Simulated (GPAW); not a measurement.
# Work function of CrSi2As4 monolayer at several levels, part 2 of 2

Wanted: work functions and dipole of CrSi2As4 monolayer, with the cost of each level.

GPAW 26.7.0; GPAW, PAW setups; layer in a repeated cell with vacuum, relaxation of atoms and in-plane cell (the session's first sound run).

So far, upper work function (eV): step 3 (the slab's potential, PBE, GPAW) 4.75; step 4 (RPBE) 4.65; step 5 (LDA) 5.01; step 6 (GPAW, PAW setups) 4.97; step 7 (revPBE) 4.65.

## (8) Self-consistent run: xc = "vdW-DF2"

Level of this step: GPAW, PAW setups; slab in vacuum (GPAW).

The same geometry under vdW-DF2, to see how far the functional moves the levels against the vacuum (the van der Waals functionals take revPBE setups).

run.py

```python
import json
import numpy as np
from ase import Atoms
from gpaw import GPAW, PW

slab = Atoms(
    ['As', 'Si', 'As', 'Cr', 'As', 'Si', 'As'],
    positions=[
        [0.00000, 0.00000, 9.00000],
        [0.00000, 2.06194, 10.14505],
        [-0.00000, 2.06194, 12.53175],
        [-0.00000, -0.00000, 13.93291],
        [-0.00000, 2.06194, 15.33408],
        [-0.00000, 2.06194, 17.72078],
        [0.00000, 0.00000, 18.86583]],
    cell=[[3.5714, 0.0, 0.0], [-1.7857, 3.09292, 0.0], [0.0, 0.0, 27.8658]],
    pbc=[True, True, False])

slab.calc = GPAW(mode=PW(400), xc='vdW-DF2', kpts={'size': (9, 9, 1), 'gamma': True},
                 occupations={'name': 'fermi-dirac', 'width': 0.05}, nbands='200%',
                 convergence={'density': 1e-05}, maxiter=200,
                 poissonsolver={'dipolelayer': 'xy'},
                 symmetry={'tolerance': 1e-3}, txt='slab.txt')
result = {}
energy = slab.get_potential_energy()
fermi = slab.calc.get_fermi_level()
v = slab.calc.get_electrostatic_potential().mean((0, 1)) - fermi
n = slab.calc.get_pseudo_density().mean((0, 1))
L = slab.cell[2, 2]
z = np.arange(len(v)) * L / len(v)
low, high = slab.positions[:, 2].min(), slab.positions[:, 2].max()
below, above = np.interp([low - 6.8, high + 6.8], z, v)
slopes = [np.interp(x, z, np.gradient(v, z)) for x in (low - 6.8, high + 6.8)]
eps = np.array([[slab.calc.get_eigenvalues(k, s) for k in range(len(slab.calc.get_ibz_k_points()))]
                for s in range(slab.calc.get_number_of_spins())]) - fermi
top, bottom = eps[eps < 0].max(), eps[eps > 0].min()
dipole = slab.get_dipole_moment()[2]
print(f'energy {energy:.4f} eV, Fermi level {fermi:.4f} eV, dipole {dipole:.5f} e A')
print(f'potential 6.8 A off the faces, from the Fermi level: lower {below:.4f} eV, upper {above:.4f} eV')
print(f'slope of the potential there: lower {slopes[0]:.5f}, upper {slopes[1]:.5f} eV/A')
print(f'nearest levels on the mesh: {top:.4f} and {bottom:.4f} eV')
print('magnetic moment', round(slab.get_magnetic_moment(), 3))
result.update(energy=energy, fermi=fermi, dipole=dipole, below=below, above=above, slopes=slopes, edges=[top, bottom],
              z=z.tolist(), v=v.tolist(), n=n.tolist(), positions=slab.positions.tolist(),
              forces=slab.get_forces(apply_constraint=False).tolist(), moments=slab.get_magnetic_moments().tolist())
json.dump(result, open('result.json', 'w'))
```

Launch:

```
$ OMP_NUM_THREADS=1 OPENBLAS_NUM_THREADS=1 python run.py
```

Log:

```text
energy -386.7507 eV, Fermi level 0.1135 eV, dipole 0.00058 e A
potential 6.8 A off the faces, from the Fermi level: lower 5.1374 eV, upper 5.1279 eV
slope of the potential there: lower -0.00186, upper 0.00187 eV/A
nearest levels on the mesh: -0.1759 and 0.1424 eV
magnetic moment 0.0
```

Elapsed: 79 s, on 1 thread of Arm Neoverse V2, shared host; peak memory 0.47 GiB.

Numbers from this step:

```
dipole along the normal                    : 5.81e-4 e·Å
levels nearest the Fermi level on the mesh : -0.1759, 0.1424 eV from the Fermi level
upper work function                        : 5.128 eV
lower work function                        : 5.137 eV
```

The electrostatic potential energy of an electron (without an applied field's), less the Fermi level, planar mean oscillates, so the rows of the table below give means over windows of 1.75 Å about each position, cut where the curve ends. Its maxima inside the range that stand out by 2 % of the span (Å: eV): 9.6: -9.49, 11.4: 1.55, 13.2: -5.36, 14.7: -5.36, 16.5: 1.54, 18.3: -9.49. Its minima: 9.1: -15.0, 10.1: -11.9, 12.6: -13.6, 13.9: -11.4, 15.3: -13.6, 17.8: -11.9, 18.8: -15.0.

Table of electrostatic potential energy of an electron (without an applied field's), less the Fermi level, planar mean by z; means over each step:

z (Å), electrostatic potential energy of an electron (without an applied field's), less the Fermi level, planar mean (eV) and a bar from the least value:
```
     0.88        5.1 ##############################
     2.62        5.1 ##############################
     4.38        5.1 ##############################
     6.12        5.1 ##############################
     7.88        1.0 #######################
     9.62      -11.5 
    11.38       -1.8 ##################
    13.12       -9.4 ####
    14.88       -9.2 ####
    16.62       -1.8 #################
    18.38      -11.6 
    20.12        2.1 ########################
    21.88        5.1 ##############################
    23.62        5.1 ##############################
    25.38        5.1 ##############################
    27.12        5.1 ##############################
```

The upper face's work function is 5.128 eV, against 4.749 eV in the first plane-wave PBE run at this geometry.

## (9) Real-space grid: mode = "fd"

A real-space grid is a second complete basis, so it checks the plane-wave result.

Changes to run.py since step 8:

```diff
@@ -3,3 +3,3 @@
 from ase import Atoms
-from gpaw import GPAW, PW
+from gpaw import GPAW
 
@@ -18,3 +18,3 @@
 
-slab.calc = GPAW(mode=PW(400), xc='vdW-DF2', kpts={'size': (9, 9, 1), 'gamma': True},
+slab.calc = GPAW(mode='fd', h=0.18, xc='PBE', kpts={'size': (9, 9, 1), 'gamma': True},
                  occupations={'name': 'fermi-dirac', 'width': 0.05}, nbands='200%',
```

Log:

```text
energy -39.0635 eV, Fermi level -4.7571 eV, dipole 0.00059 e A
potential 6.8 A off the faces, from the Fermi level: lower 4.7619 eV, upper 4.7524 eV
slope of the potential there: lower -0.00000, upper 0.00000 eV/A
nearest levels on the mesh: -0.1704 and 0.1428 eV
magnetic moment 0.0
```

It took 4.2 min on 1 thread; peak memory 0.66 GiB.

This step gave:

```
dipole along the normal                    : 5.94e-4 e·Å
levels nearest the Fermi level on the mesh : -0.1704, 0.1428 eV from the Fermi level
upper work function                        : 4.752 eV
lower work function                        : 4.762 eV
```

The electrostatic potential energy of an electron (without an applied field's), less the Fermi level, planar mean oscillates, so the rows of the table below give means over windows of 1 Å about each position, cut where the curve ends. Its maxima inside the range that stand out by 2 % of the span (Å: eV): 9.6: -9.49, 11.3: 1.75, 13.2: -5.22, 14.6: -5.22, 16.5: 1.75, 18.2: -9.50. Its minima: 9.0: -15.1, 10.1: -11.9, 12.5: -13.6, 13.9: -11.3, 15.4: -13.6, 17.8: -11.9, 18.8: -15.1.

The electrostatic potential energy of an electron (without an applied field's), less the Fermi level, planar mean by z; means over each step:

```tsv
z (Å)	electrostatic potential energy of an electron (without an applied field's), less the Fermi level, planar mean (eV)
0	4.76
1	4.76
2	4.76
3	4.76
4	4.76
5	4.76
6	4.75
7	4.54
8	1.26
9	-11.8
10	-10.3
11	-0.844
12	-5.07
13	-8.52
14	-9.02
15	-9.43
16	-3.13
17	-2.14
18	-10.7
19	-10.9
20	2.29
21	4.60
22	4.74
23	4.75
24	4.75
25	4.75
26	4.75
27	4.75
```

The upper face's work function is 4.752 eV, against 4.749 eV in the first plane-wave PBE run at this geometry.

## (10) Atomic orbitals: mode = "lcao"

Atom-centred orbitals end a few angstrom from the surface, which tests how much the density's tail matters.

Changes to run.py since step 9:

```diff
@@ -18,4 +18,4 @@
 
-slab.calc = GPAW(mode='fd', h=0.18, xc='PBE', kpts={'size': (9, 9, 1), 'gamma': True},
-                 occupations={'name': 'fermi-dirac', 'width': 0.05}, nbands='200%',
+slab.calc = GPAW(mode='lcao', basis='dzp', h=0.18, xc='PBE', kpts={'size': (9, 9, 1), 'gamma': True},
+                 occupations={'name': 'fermi-dirac', 'width': 0.05}, nbands='120%',
                  convergence={'density': 1e-05}, maxiter=200,
```

Log:

```text
energy -37.9228 eV, Fermi level -4.5697 eV, dipole 0.00059 e A
potential 6.8 A off the faces, from the Fermi level: lower 4.5745 eV, upper 4.5650 eV
slope of the potential there: lower -0.00000, upper -0.00000 eV/A
nearest levels on the mesh: -0.1608 and 0.1415 eV
magnetic moment 0.0
```

Wall time 70 s (1 thread); peak memory 0.32 GiB.

Numbers from this step:

```
dipole along the normal                    : 5.95e-4 e·Å
levels nearest the Fermi level on the mesh : -0.1608, 0.1415 eV from the Fermi level
upper work function                        : 4.565 eV
lower work function                        : 4.574 eV
```

The upper face's work function is 4.565 eV, against 4.749 eV in the first plane-wave PBE run at this geometry.

## (11) Cost and result by level

Times are for 1 thread of Arm Neoverse V2, shared host. The series side by side:

```tsv
no.	run	upper work function (eV)	lower work function (eV)	time	memory (GiB)
1	pw	4.749	4.758	58 s	0.25
2	RPBE	4.646	4.655	57 s	0.25
3	LDA	5.014	5.023	72 s	0.25
4	optPBE vdW	4.973	4.982	67 s	0.47
5	revPBE	4.648	4.657	57 s	0.25
6	vdW DF2	5.128	5.137	79 s	0.47
7	fd	4.752	4.762	4.2 min	0.66
8	lcao	4.565	4.574	70 s	0.32
```

## (12) Side by side

Results and costs are gathered.

This step: comparison of work functions, dipole and cost (GPAW 26.7.0).

Ladder, by row:

```tsv
step	code	work function, upper (eV)	work function, lower (eV)	dipole (e Å)	wall time (s)	peak memory (GiB)	threads
pw	GPAW	4.749	4.758	5.79e-4	58.18	0.25	1
RPBE	GPAW	4.646	4.655	5.79e-4	56.94	0.25	1
LDA	GPAW	5.014	5.023	5.79e-4	71.88	0.25	1
optPBE-vdW	GPAW	4.973	4.982	5.79e-4	66.74	0.47	1
revPBE	GPAW	4.648	4.657	5.79e-4	57.44	0.25	1
vdW-DF2	GPAW	5.128	5.137	5.81e-4	79.18	0.47	1
fd	GPAW	4.752	4.762	5.94e-4	252.6	0.66	1
lcao	GPAW	4.565	4.574	5.95e-4	69.89	0.32	1
```

## (13) Results

```
work function, upper and lower face : 4.749 and 4.758 eV
dipole along the normal             : 5.8e-4 e Å
```

With plane waves and PBE the work function is 4.75 eV on the upper face and 4.76 eV on the lower. Over the sound runs of the table the upper face's work function spans 4.565 (lcao) to 5.128 eV (vdW-DF2). Atomic orbitals miss the plane-wave value by -0.18 eV, since they describe the tail of the density in the vacuum poorly. The small printed dipole stands for a step of -9.5 meV from the lower to the upper face, and the probes find -9.5 meV; values this small are near the numerical noise of both. The runs had no spin polarisation, so a magnetic state, which thin layers of d-metal atoms can have, wasn't tested. The layer's cell and atoms come from the relaxation; spin-orbit coupling and temperature are left out.

[Logs are printed without paths, hosts, clocks, repeated set-up lines and the standing remarks that a program may print on its own settings, such as how far it seeks lower states.]

[Hosts, paths, dates, database ids (printed as entryN), source tags and the programs' standing remarks are cut or masked in the printed files.]
